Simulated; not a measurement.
Planning a run of the program on Cd2TeSe (ordered model alloy, started on the CdTe lattice) (Ima2). The input:

```yaml
crystal:
  lattice:
    - [0.0, 6.2060258924, -6.2060258924]
    - [6.2186128073, 6.206164282, 0.0001383896]
    - [6.2186128073, -0.0001383896, -6.206164282]
  atoms:
    - { symbol: Cd, position: [0.0087605158, -0.010243389, 0.0100874679] }
    - { symbol: Cd, position: [-0.0052962984, 0.4956254131, 0.0149671836] }
    - { symbol: Cd, position: [0.4947037016, 0.5149671836, -0.0043745869] }
    - { symbol: Cd, position: [0.4913954052, -0.010243389, 0.0100874679] }
    - { symbol: Cd, position: [-0.0086045948, 0.5100874679, 0.489756611] }
    - { symbol: Cd, position: [0.0051191619, 0.0028046504, 0.4869570259] }
    - { symbol: Cd, position: [0.5051191619, -0.0130429741, 0.5028046504] }
    - { symbol: Cd, position: [0.5087605158, 0.5100874679, 0.489756611] }
    - { symbol: Te, position: [0.875934183, 0.374065817, 0.874065817] }
    - { symbol: Te, position: [0.8750805405, 0.8762874894, 0.8735514296] }
    - { symbol: Se, position: [0.3748169723, 0.8780389841, 0.8723270713] }
    - { symbol: Te, position: [0.375934183, 0.374065817, 0.874065817] }
    - { symbol: Se, position: [0.8741895196, 0.8758104804, 0.3758104804] }
    - { symbol: Se, position: [0.8748169723, 0.3723270713, 0.3780389841] }
    - { symbol: Te, position: [0.3750805405, 0.3735514296, 0.3762874894] }
    - { symbol: Se, position: [0.3741895196, 0.8758104804, 0.3758104804] }
kpoints:
  mp_grid: { grid: [2, 2, 2] }
  band_path:
    path:
      - [0.0, 0.0, 0.0]
      - [0.5, 0.0, 0.0]
      - [0.0, 0.5, 0.0]
      - [0.0, 0.0, 0.5]
      - [0.5, 0.5, 0.5]
    npoints: 1
hamiltonian:
  xc: hse06
  pseudopotentials: { kind: paw, paw: { folder: soft_1 } }
scf:
  occupations: { method: fixed }
  n_extra_bands: 9
output:
  eigenvalues: true
  write_density: true
  write_potential: true
  elf: true
  volumetric_format: npy
```

```sh
dft run input.yaml --threads 4 --pin off --max-ram 17510MiB --backend cpu --events-out ev --progress --plain --runs-dir out
```

Q: How long will it take on 4 threads of Arm Neoverse V1, shared host, and how much memory?

It took 5.1 min; on shared hardware allow 2.5 min to 10 min. Peak host memory was 6.1 GiB. The sizes that set the cost: 9377 plane waves a state, 5 irreducible k points and 18 SCF cycles.

Exact exchange couples every pair of k points and filled bands, so it costs far more than a semilocal run.

[Paths, hosts, dates, memory and timing lines, banners, echoed tables and standing remarks are left out of the program output.]

[Logs are printed without paths, hosts, clocks, repeated set-up lines and the standing remarks that a program may print on its own settings, such as how far it seeks lower states.]

[Runs of the session that timed out or met a known fault of the program may be left out.]

[Cells called generated may have been cut or substituted from an entry of the Crystallography Open Database or the Materials Project.]

[Hosts, paths, dates, database ids (printed as entryN), source tags and the programs' standing remarks are cut or masked in the printed files.]
